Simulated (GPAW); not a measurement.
# Mn K-edge XANES of Mn2B (I4/mcm), part 2 of 3

Aim: the near-edge shape at the Mn K edge of Mn2B (I4/mcm), and what the core hole does to it.

GPAW 26.7.0; X-ray absorption from dipole matrix elements to empty bands, plane-wave PAW LDA.

So far. Step 2 (Ground state of the crystal): The mesh shows no gap, so the system is treated as a metal and the core electron is put at the Fermi level (neutral cell). Step 3 (Spectrum without a core hole, Mn atom 1): Main maxima below 30 eV (height): 2.2 eV (0.50), 6.0 eV (0.59), 15.7 eV (1.83) and 19.7 eV (1.75). A K edge sees empty p states. The weak features of the first eV are p character mixed into the empty d bands; the main 4p edge lies above them.

### Step 4. Supercell without a hole, the energy reference

Level of this step: plane-wave PAW DFT, LDA, self-consistent field (GPAW).

The photon energy needs a difference of total energies, so the cell and mesh of the coming hole run are first run without a hole.

File scf.py:

```python
import numpy as np
from ase import Atoms
from ase.parallel import parprint, paropen
from gpaw import GPAW, PW, FermiDirac, Mixer, MixerDif, setup_paths
from gpaw.test import gen
setup_paths.insert(0, '.')
gen('Mn', name='nch1s', xcname='LDA', corehole=(1, 0, 0), write_xml=True)
from gpaw.mpi import world
world.barrier()

atoms = Atoms('Mn12B6',
    cell=[[0, 5.148, 0],
     [5.148, 0, 0],
     [-2.574, -2.574, -6.312]],
    scaled_positions=[[0.17033333, 0.99633333, 0.66666667],
     [0.837, 0.663, 0],
     [0.50366667, 0.32966667, 0.33333333],
     [0.67033333, 0.17033333, 0.66666667],
     [0.337, 0.837, 0],
     [0.00366667, 0.50366667, 0.33333333],
     [0.163, 0.337, 0],
     [0.82966667, 0.00366667, 0.33333333],
     [0.49633333, 0.67033333, 0.66666667],
     [0.663, 0.163, 0],
     [0.32966667, 0.82966667, 0.33333333],
     [0.99633333, 0.49633333, 0.66666667],
     [0.75, 0.75, 0.5],
     [0.41666667, 0.41666667, 0.83333333],
     [0.08333333, 0.08333333, 0.16666667],
     [0.91666667, 0.91666667, 0.83333333],
     [0.58333333, 0.58333333, 0.16666667],
     [0.25, 0.25, 0.5]],
    magmoms=[4.0, 4.0, 4.0, 4.0, 4.0, 4.0, 4.0, 4.0, 4.0, 4.0, 4.0, 4.0, 0.0, 0.0, 0.0, 0.0, 0.0, 0.0],
    pbc=True)
atoms.calc = calc = GPAW(legacy_gpaw=True, mode=PW(430, force_complex_dtype=True), xc='LDA', setups={0: 'nch1s'},
    kpts={'size': (4, 4, 4), 'gamma': True}, occupations=FermiDirac(0.1),
    charge=0, mixer=MixerDif(0.05, 8, 50), maxiter=150,
    convergence={'density': 0.0001, 'eigenstates': 1e-6}, txt='scf.txt')
energy = atoms.get_potential_energy() + calc.get_reference_energy()
ef = calc.get_fermi_level()
out = dict(energy=energy, fermi=ef, forces=atoms.get_forces().tolist(), magmoms=atoms.get_magnetic_moments().tolist())
parprint(f'all-electron energy {energy:.4f} eV, Fermi level {ef:.4f} eV')
ev = np.array([[calc.get_eigenvalues(k, s) for k in range(len(calc.get_ibz_k_points()))] for s in range(calc.get_number_of_spins())])
out['homo'], out['lumo'], out['counts'] = ev[ev < ef].max(), ev[ev > ef].min(), sorted(set((ev < ef).sum((0, 2)).tolist()))
out['filled'] = (ev[:, 0] < ef).sum(1).tolist()
import json
with paropen('out.json', 'w') as f:
    json.dump(out, f)
```

Launch:

```bash
OMP_NUM_THREADS=1 mpirun -n 4 gpaw python scf.py
```

Numbers of over 12 decimals in the logs are rounded to 6 here.

What it wrote:

```text
Input parameters:
  convergence: {density: 0.0001,
                eigenstates: 1e-06}
  kpts: {gamma: True,
         size: (4, 4, 4)}
  maxiter: 150
  mixer: {backend: pulay,
          beta: 0.05,
          method: difference,
          nmaxold: 8,
          weight: 50}
  mode: {ecut: 430.0,
         force_complex_dtype: True,
         name: pw}
  occupations: {fixmagmom: False,
                name: fermi-dirac,
[...]
4s(2) :    -0.194105     1.047649
3p(6) :    -2.002579     0.093479
4p(0) :    -0.054042     0.998675
3d(5) :    -0.257567     0.346582
*d    :     0.742433
--------------------------------

Diagonalizing with gridspacing h=0.050

state   all-electron     PAW
-------------------------------
3s:      -3.137901    -3.138225
3p:      -2.002579    -2.003494
3d:      -0.257567    -0.258868
*f:                    0.069536
-------------------------------
all-electron energy -381623.5851 eV, Fermi level 10.5560 eV
[key lines of the parts left out:]
Converged after 16 iterations.
Dipole moment: (-0.000000, -0.000000, -0.000000) |e|*Ang
Free energy:   -182.560645
Fermi level: 10.55602
```

Elapsed: 4.9 min, on 4 MPI ranks of Intel Xeon Platinum 8488C (Sapphire Rapids), shared host; peak memory 0.7 GiB; 20 min of CPU time.

Reference energy: -381623.585 eV with the cores included.

### Step 5. Spectrum with XCH, Mn atom 1

The holes are 5.1 Å apart. In GPAW the data set carries the hole's charge, so charge=0 means a charged cell and charge=-1 a neutral one. The excited electron is kept in the cell, where it fills the lowest empty states and screens the hole. After the field has converged, empty bands are computed with the density fixed and the dipole matrix elements are summed.

File xas.py:

```python
import numpy as np
from ase import Atoms
from ase.parallel import parprint, paropen
from gpaw import GPAW, PW, FermiDirac, Mixer, MixerDif, setup_paths
from gpaw.test import gen
setup_paths.insert(0, '.')
gen('Mn', name='fch1s', xcname='LDA', corehole=(1, 0, 1), write_xml=True)
from gpaw.mpi import world
world.barrier()

atoms = Atoms('Mn12B6',
    cell=[[0, 5.148, 0],
     [5.148, 0, 0],
     [-2.574, -2.574, -6.312]],
    scaled_positions=[[0.17033333, 0.99633333, 0.66666667],
     [0.837, 0.663, 0],
     [0.50366667, 0.32966667, 0.33333333],
     [0.67033333, 0.17033333, 0.66666667],
     [0.337, 0.837, 0],
     [0.00366667, 0.50366667, 0.33333333],
     [0.163, 0.337, 0],
     [0.82966667, 0.00366667, 0.33333333],
     [0.49633333, 0.67033333, 0.66666667],
     [0.663, 0.163, 0],
     [0.32966667, 0.82966667, 0.33333333],
     [0.99633333, 0.49633333, 0.66666667],
     [0.75, 0.75, 0.5],
     [0.41666667, 0.41666667, 0.83333333],
     [0.08333333, 0.08333333, 0.16666667],
     [0.91666667, 0.91666667, 0.83333333],
     [0.58333333, 0.58333333, 0.16666667],
     [0.25, 0.25, 0.5]],
    magmoms=[4.0, 4.0, 4.0, 4.0, 4.0, 4.0, 4.0, 4.0, 4.0, 4.0, 4.0, 4.0, 0.0, 0.0, 0.0, 0.0, 0.0, 0.0],
    pbc=True)
atoms.calc = calc = GPAW(legacy_gpaw=True, mode=PW(430, force_complex_dtype=True), xc='LDA', setups={0: 'fch1s'},
    kpts={'size': (4, 4, 4), 'gamma': True}, occupations=FermiDirac(0.1),
    charge=-1, mixer=MixerDif(0.05, 8, 50), maxiter=150,
    convergence={'density': 0.0001, 'eigenstates': 1e-6}, txt='scf.txt')
energy = atoms.get_potential_energy() + calc.get_reference_energy()
ef = calc.get_fermi_level()
out = dict(energy=energy, fermi=ef, forces=atoms.get_forces().tolist(), magmoms=atoms.get_magnetic_moments().tolist())
parprint(f'all-electron energy {energy:.4f} eV, Fermi level {ef:.4f} eV')
ev = np.array([[calc.get_eigenvalues(k, s) for k in range(len(calc.get_ibz_k_points()))] for s in range(calc.get_number_of_spins())])
out['homo'], out['lumo'], out['counts'] = ev[ev < ef].max(), ev[ev > ef].min(), sorted(set((ev < ef).sum((0, 2)).tolist()))
out['filled'] = (ev[:, 0] < ef).sum(1).tolist()

from ase.units import Ha
from gpaw.xas import dipole_matrix_elements
nb = int(calc.get_number_of_electrons() / 2) + 162
top, nb = nb, nb + 8 + nb // 12
nscf = calc.fixed_density(kpts={'size': (4, 4, 4), 'gamma': True}, nbands=nb,
    convergence={'bands': top, 'eigenstates': 5e-3}, maxiter=60, txt='nscf.txt')
cell = atoms.cell.array
ops = [cell.T @ U.T @ np.linalg.inv(cell.T) for U in nscf.wfs.kd.symmetry.op_scc]
E = np.arange(-6, 34, 0.1)
fwhm = np.interp(E, [4, 25], [1.16, 3.5])
Y, X, zero, highest = 0, 0, 1e9, 1e9
for spin in range(nscf.get_number_of_spins()):
    wfs = nscf.wfs
    mine = wfs.bd.get_slice()  # this rank's bands
    A = dipole_matrix_elements(wfs.setups[0])
    eps = np.zeros((wfs.kd.nibzkpts, nb))
    d = np.zeros((3, A.shape[1], wfs.kd.nibzkpts, nb), complex)
    for kpt in wfs.kpt_u:
        if kpt.s == spin and 0 in kpt.P_ani:
            eps[kpt.k, mine] = kpt.eps_n * Ha
            d[:, :, kpt.k, mine] = (kpt.weight * wfs.nspins / 2) ** 0.5 * np.inner(A, kpt.P_ani[0])
    world.sum(eps)
    world.sum(d)
    T = np.einsum('amkn,bmkn->abkn', d, d.conj()).real
    T = sum(np.einsum('ai,ijkn,bj->abkn', R, T, R) for R in ops) / len(ops)
    empty = eps > ef
    zero, highest = min(zero, eps[empty].min()), min(highest, eps[:, top - 1].min())
    lines = [(eps, T, empty)] if spin == 0 else lines + [(eps, T, empty)]
for eps, T, empty in lines:
    f = np.einsum('aakn->akn', T).reshape(3, -1)
    x = eps.ravel() - zero
    w = np.interp(x, E, fwhm) / 2.35482
    g = np.exp(-0.5 * ((E[:, None] - x) / w) ** 2) / (w * (2 * np.pi) ** 0.5)
    Y = Y + (f * empty.ravel()) @ g.T
    X = X + (f * ~empty.ravel()) @ g.T
out.update(E=E.round(2).tolist(), xas=Y.tolist(), xes=X.tolist(), zero=zero, valid=highest - zero, nk=len(eps), nb=nb)
for i in range(0, len(E), 10):
    parprint(f'{E[i]:7.2f}', *(f'{v:10.3e}' for v in Y[:, i]))
import json
with paropen('out.json', 'w') as f:
    json.dump(out, f)
```

Launch:

```bash
OMP_NUM_THREADS=1 mpirun -n 4 gpaw python xas.py
```

What it wrote:

```text
Input parameters:
  charge: -1
  convergence: {density: 0.0001,
                eigenstates: 1e-06}
  kpts: {gamma: True,
         size: (4, 4, 4)}
  maxiter: 150
  mixer: {backend: pulay,
          beta: 0.05,
          method: difference,
          nmaxold: 8,
          weight: 50}
  mode: {ecut: 430.0,
         force_complex_dtype: True,
         name: pw}
  occupations: {fixmagmom: False,
                name: fermi-dirac,
                width: 0.1}
  setups: {0: fch1s}

Initialize ...

[... PAW data sets ...]

Reference energy: -374882.773440  # eV

Spin-polarized calculation.
Initial magnetic moment: 48.000000

[... convergence settings ...]
Symmetries present (total): 1
  [... symmetry matrices ...]

64 k-points: 4 x 4 x 4 Monkhorst-Pack grid + [1/8,1/8,1/8]
36 k-points in the irreducible part of the Brillouin zone
       k-points in crystal coordinates                weights
   0:     0.00000000    0.00000000    0.00000000          1/64
   1:     0.00000000    0.00000000    0.25000000          2/64
   2:     0.00000000    0.00000000    0.50000000          1/64
   3:     0.00000000    0.25000000   -0.25000000          2/64
   4:     0.00000000    0.25000000    0.00000000          2/64
   5:     0.00000000    0.25000000    0.25000000          2/64
   6:     0.00000000    0.25000000    0.50000000          2/64
   7:     0.00000000    0.50000000    0.00000000          1/64
   8:     0.00000000    0.50000000    0.25000000          2/64
   9:     0.00000000    0.50000000    0.50000000          1/64
          ...
  35:     0.50000000    0.50000000    0.50000000          1/64

Wave functions: Plane wave expansion
  Cutoff energy: 430.000 eV
  Number of coefficients (min, max): 3380, 3413
  Pulay-stress correction: 0.000000 eV/Ang^3 (de/decut=0.000000)
  Using FFTW library
  Wavefunction extrapolation:
    Improved wavefunction reuse through dual PAW basis

Occupation numbers: Fermi-Dirac:
  width: 0.1000  # eV

Eigensolver
   Davidson(niter=2)

Densities:
  Coarse grid: 25*25*35 grid
  Fine grid: 50*50*70 grid
  Total Charge: 0.000000

Density mixing:
  Method: difference
  Backend: pulay
  Linear mixing parameter: 0.05
  old densities: 8
  Width of damping distribution: 1.1
  Damping of long wavelength oscillations: 50

[... Hamiltonian set-up ...]
Number of atoms: 18
Number of atomic orbitals: 180
Number of bands in calculation: 153
Number of valence electrons: 199
Bands to converge: occupied

... initialized

Initializing position-dependent things.

Density initialized from atomic densities
Creating initial wave functions:
  153 bands from LCAO basis set

              Mn     Mn
                     Mn
              Mn  B
          Mn
          B  Mn   Mn
              Mn  B
         MB  Mn
              Mn  B
                 Mn
          B

Atomic positions and initial magnetic moments

Positions:
   0 Mn     3.413124   -0.839124   -4.208000    ( 0.0000,  0.0000,  4.0000)
   1 Mn     3.413124    4.308876    0.000000    ( 0.0000,  0.0000,  4.0000)
   2 Mn     0.839124    1.734876   -2.104000    ( 0.0000,  0.0000,  4.0000)
   3 Mn    -0.839124    1.734876   -4.208000    ( 0.0000,  0.0000,  4.0000)
   4 Mn     4.308876    1.734876    0.000000    ( 0.0000,  0.0000,  4.0000)
   5 Mn     1.734876   -0.839124   -2.104000    ( 0.0000,  0.0000,  4.0000)
   6 Mn     1.734876    0.839124    0.000000    ( 0.0000,  0.0000,  4.0000)
[...]
15 B      2.574000    2.574000   -5.260000    ( 0.0000,  0.0000,  0.0000)
  16 B      2.574000    2.574000   -1.052000    ( 0.0000,  0.0000,  0.0000)
  17 B      0.000000    0.000000   -3.156000    ( 0.0000,  0.0000,  0.0000)

Unit cell:
           periodic     x           y           z      points  spacing
  1. axis:    yes    0.000000    5.148000    0.000000    25     0.1907
  2. axis:    yes    5.148000    0.000000    0.000000    25     0.1907
[...]
Local magnetic moments:
   0 Mn ( 0.000000,  0.000000, -0.832935)
   1 Mn ( 0.000000,  0.000000, -0.149368)
   2 Mn ( 0.000000,  0.000000, -0.149821)
   3 Mn ( 0.000000,  0.000000, -0.127600)
   4 Mn ( 0.000000,  0.000000,  0.041513)
   5 Mn ( 0.000000,  0.000000,  0.041242)
   6 Mn ( 0.000000,  0.000000,  0.106926)
   7 Mn ( 0.000000,  0.000000,  0.106816)
   8 Mn ( 0.000000,  0.000000,  0.329505)
   9 Mn ( 0.000000,  0.000000,  0.041518)
  10 Mn ( 0.000000,  0.000000,  0.041235)
  11 Mn ( 0.000000,  0.000000, -0.127602)
  12 B  ( 0.000000,  0.000000,  0.001490)
  13 B  ( 0.000000,  0.000000,  0.001490)
  14 B  ( 0.000000,  0.000000,  0.000122)
  15 B  ( 0.000000,  0.000000,  0.001490)
  16 B  ( 0.000000,  0.000000,  0.000122)
  17 B  ( 0.000000,  0.000000,  0.001490)

Energy contributions relative to reference atoms: (reference = -374882.773440)

Kinetic:        -19.501025
Potential:       +3.366961
External:        +0.000000
XC:            -208.053489
Entropy (-ST):   -0.676986
Local:           +2.294023
SIC:             +0.000000
--------------------------
Free energy:   -222.570516
Extrapolated:  -222.232023

Spin contamination: 0.810736 electrons
Showing only first 2 kpts
                      Up                     Down
 Kpt  Band  Eigenvalues  Occupancy  Eigenvalues  Occupancy
  0    97      9.94024    0.99659      9.90966    0.99749
  0    98      9.94793    0.99632      9.94899    0.99628
  0    99     10.33616    0.84805     10.28314    0.90462
  0   100     10.36497    0.80710     10.35327    0.82467

  1    97     10.05108    0.98975      9.96340    0.99571
  1    98     10.07542    0.98696     10.04349    0.99049
  1    99     10.10676    0.98225     10.06361    0.98840
  1   100     10.11344    0.98105     10.08975    0.98498

Fermi level: 10.50810

No gap
No difference between direct/indirect transitions

Forces in eV/Ang:
  0 Mn   -0.11059    0.11059    0.00002
  1 Mn   -0.17731    0.17731    0.00241
  2 Mn   -0.17730    0.17730   -0.00240
  3 Mn    0.29943    0.18631   -0.00001
  4 Mn    0.15101    0.15774   -0.07712
  5 Mn    0.15104    0.15776    0.07710
  6 Mn    0.20752   -0.20752   -0.12182
[...]
15 B     0.01889    0.05884    0.03431
 16 B     0.01393   -0.01392   -0.00001
 17 B    -0.05884   -0.01890   -0.03429
Scalar-relativistic atomic LDA calculation for Mn (Manganese, Z=25)
Core hole in 1s state (1s occupation: 1.0)
600 radial gridpoints.
|------------------------------------------------|
|------------------------------------------------|
[... the atom generator's iteration count ...]

Energy contributions:
-------------------------
Kinetic:     +922.704224
XC:           -42.900924
Potential:  -1794.747360
-------------------------
Total:       -914.944061

state      eigenvalue         ekin         rmax
-----------------------------------------------
1s^1.0 :  -246.461378   313.066191        0.040
2s^2.0 :   -29.879301    59.015817        0.227
2p^6.0 :   -26.182959    58.698463        0.181
3s^2.0 :    -3.886191    13.056344        0.709
3p^6.0 :    -2.747976    11.710254        0.711
3d^5.0 :    -0.817995     7.936047        0.690
4s^2.0 :    -0.517955     1.680586        2.209
4p^0.0 :    -0.321151     1.146628        2.641
-----------------------------------------------
(units: Bohr and Hartree)

Generating PAW setup
Kinetic energy of the core from tauc = 788.605039
Cutoffs:
rc(s)=2.410
rc(p)=2.420
rc(d)=2.150
rc(vbar)=2.350
rc(comp)=2.290
rc(nct)=2.420

Kinetic energy of the core states: 783.288602
Charge: 1.0
Core electrons: 9.0
Valence electrons: 15.0
Pseudo-core charge: 0.000000
Shape function alpha=1.907
Pseudo-electron charge 3.904841
state    eigenvalue         norm
--------------------------------
3s(2) :    -3.886191     0.080538
4s(2) :    -0.517955     1.109926
3p(6) :    -2.747976     0.061417
4p(0) :    -0.321151     1.012683
3d(5) :    -0.817995     0.231082
*d    :     0.182005
--------------------------------

Diagonalizing with gridspacing h=0.050

state   all-electron     PAW
-------------------------------
3s:      -3.886191    -3.886504
3p:      -2.747976    -2.748756
3d:      -0.817995    -0.819363
*f:                   -0.022208
-------------------------------
all-electron energy -375105.0055 eV, Fermi level 10.5081 eV
  -6.00  1.623e-41  1.623e-41  1.024e-41
  -5.00  1.436e-31  1.436e-31  9.222e-32
  -4.00  2.181e-23  2.181e-23  1.424e-23
  -3.00  5.833e-17  5.833e-17  3.840e-17
  -2.00  2.887e-12  2.887e-12  1.879e-12
  -1.00  2.954e-09  2.954e-09  1.863e-09
  -0.00  8.480e-08  8.480e-08  5.582e-08
[...]
31.00  5.206e-07  5.206e-07  4.595e-07
  32.00  5.044e-07  5.044e-07  4.425e-07
  33.00  4.760e-07  4.760e-07  4.390e-07
[key lines of the parts left out:]
Converged after 24 iterations.
Dipole moment: (-0.007312, 0.155444, 0.003707) |e|*Ang
```

Run time: 11 min. Hardware: 4 MPI ranks; peak memory 1.2 GiB.

The Mn K spectrum, Mn atom 1, excited-electron core hole (neutral cell) (energy from the lowest empty level; intensity scaled to a mean of 1 over the first 20 eV; polarised curves are means over the symmetry-equivalent atoms):

| E (eV) | isotropic | ε ⊥ c | ε ∥ c |
| --- | --- | --- | --- |
| -2.0 | 0.00 | 0.00 | 0.00 |
| -1.5 | 0.00 | 0.00 | 0.00 |
| -1.0 | 0.01 | 0.01 | 0.00 |
| -0.5 | 0.04 | 0.05 | 0.03 |
| 0.0 | 0.15 | 0.17 | 0.11 |
| 0.5 | 0.29 | 0.32 | 0.23 |
| 1.0 | 0.37 | 0.40 | 0.33 |
| 1.5 | 0.42 | 0.44 | 0.38 |
| 2.0 | 0.48 | 0.50 | 0.45 |
| 2.5 | 0.49 | 0.51 | 0.45 |
| 3.0 | 0.42 | 0.42 | 0.42 |
| 3.5 | 0.37 | 0.34 | 0.43 |
| 4.0 | 0.40 | 0.34 | 0.51 |
| 4.5 | 0.39 | 0.36 | 0.45 |
| 5.0 | 0.42 | 0.47 | 0.31 |
| 5.5 | 0.54 | 0.65 | 0.31 |
| 6.0 | 0.56 | 0.67 | 0.33 |
| 6.5 | 0.48 | 0.57 | 0.31 |
| 7.0 | 0.45 | 0.52 | 0.29 |
| 7.5 | 0.44 | 0.52 | 0.29 |
| 8.0 | 0.44 | 0.51 | 0.31 |
| 8.5 | 0.45 | 0.50 | 0.36 |
| 9.0 | 0.51 | 0.53 | 0.46 |
| 9.5 | 0.64 | 0.63 | 0.67 |
| 10.0 | 0.87 | 0.82 | 0.97 |
| 10.5 | 1.11 | 1.04 | 1.25 |
| 11.0 | 1.27 | 1.20 | 1.41 |
| 11.5 | 1.32 | 1.25 | 1.46 |
| 12.0 | 1.32 | 1.22 | 1.52 |
| 12.5 | 1.34 | 1.19 | 1.64 |
| 13.0 | 1.41 | 1.22 | 1.80 |
| 13.5 | 1.52 | 1.30 | 1.94 |
| 14.0 | 1.63 | 1.42 | 2.04 |
| 14.5 | 1.73 | 1.55 | 2.08 |
| 15.0 | 1.79 | 1.66 | 2.04 |
| 15.5 | 1.80 | 1.74 | 1.91 |
| 16.0 | 1.76 | 1.78 | 1.72 |
| 16.5 | 1.71 | 1.79 | 1.54 |
| 17.0 | 1.67 | 1.80 | 1.42 |
| 17.5 | 1.66 | 1.80 | 1.36 |
| 18.0 | 1.65 | 1.81 | 1.33 |
| 18.5 | 1.65 | 1.81 | 1.33 |
| 19.0 | 1.65 | 1.80 | 1.35 |
| 19.5 | 1.64 | 1.77 | 1.39 |
| 20.0 | 1.62 | 1.72 | 1.43 |
| 20.5 | 1.57 | 1.64 | 1.44 |
| 21.0 | 1.49 | 1.52 | 1.42 |
| 21.5 | 1.38 | 1.39 | 1.35 |
| 22.0 | 1.25 | 1.24 | 1.26 |
| 22.5 | 1.12 | 1.10 | 1.16 |
| 23.0 | 1.01 | 0.99 | 1.06 |
| 23.5 | 0.93 | 0.91 | 0.98 |
| 24.0 | 0.89 | 0.86 | 0.93 |
| 24.5 | 0.87 | 0.85 | 0.89 |
| 25.0 | 0.87 | 0.87 | 0.87 |
| 25.5 | 0.88 | 0.89 | 0.86 |
| 26.0 | 0.90 | 0.92 | 0.85 |
| 26.5 | 0.92 | 0.95 | 0.84 |
| 27.0 | 0.93 | 0.98 | 0.84 |
| 27.5 | 0.94 | 1.00 | 0.84 |
| 28.0 | 0.96 | 1.01 | 0.85 |
| 28.5 | 0.97 | 1.02 | 0.88 |
| 29.0 | 0.99 | 1.03 | 0.90 |
| 29.5 | 1.00 | 1.04 | 0.93 |
| 30.0 | 1.01 | 1.05 | 0.94 |
| 30.5 | 1.02 | 1.06 | 0.94 |
| 31.0 | 1.01 | 1.05 | 0.93 |
| 31.5 | 1.00 | 1.04 | 0.91 |
| 32.0 | 0.98 | 1.02 | 0.90 |

Main maxima below 30 eV (height): 2.3 eV (0.50), 5.8 eV (0.57) and 15.3 eV (1.80). 

The total-energy difference is 6518.58 eV.

(Part 2 of 3 ends here.)

[Banner, clock and machine lines of the logs are left out without a mark of their own.]

[Logs are printed without paths, hosts, clocks, repeated set-up lines and the standing remarks that a program may print on its own settings, such as how far it seeks lower states.]

[Hosts, paths, dates, database ids (printed as entryN), source tags and the programs' standing remarks are cut or masked in the printed files.]

[Lists of maxima count a maximum above −3 eV only where it reaches 4 % of the highest in the window and stands out from its surroundings by 2 % of it (1.5 % where it reaches 55 %); shoulders and weaker maxima are passed over, and of the rest the first, up to two pre-edge ones and the few strongest are named.]
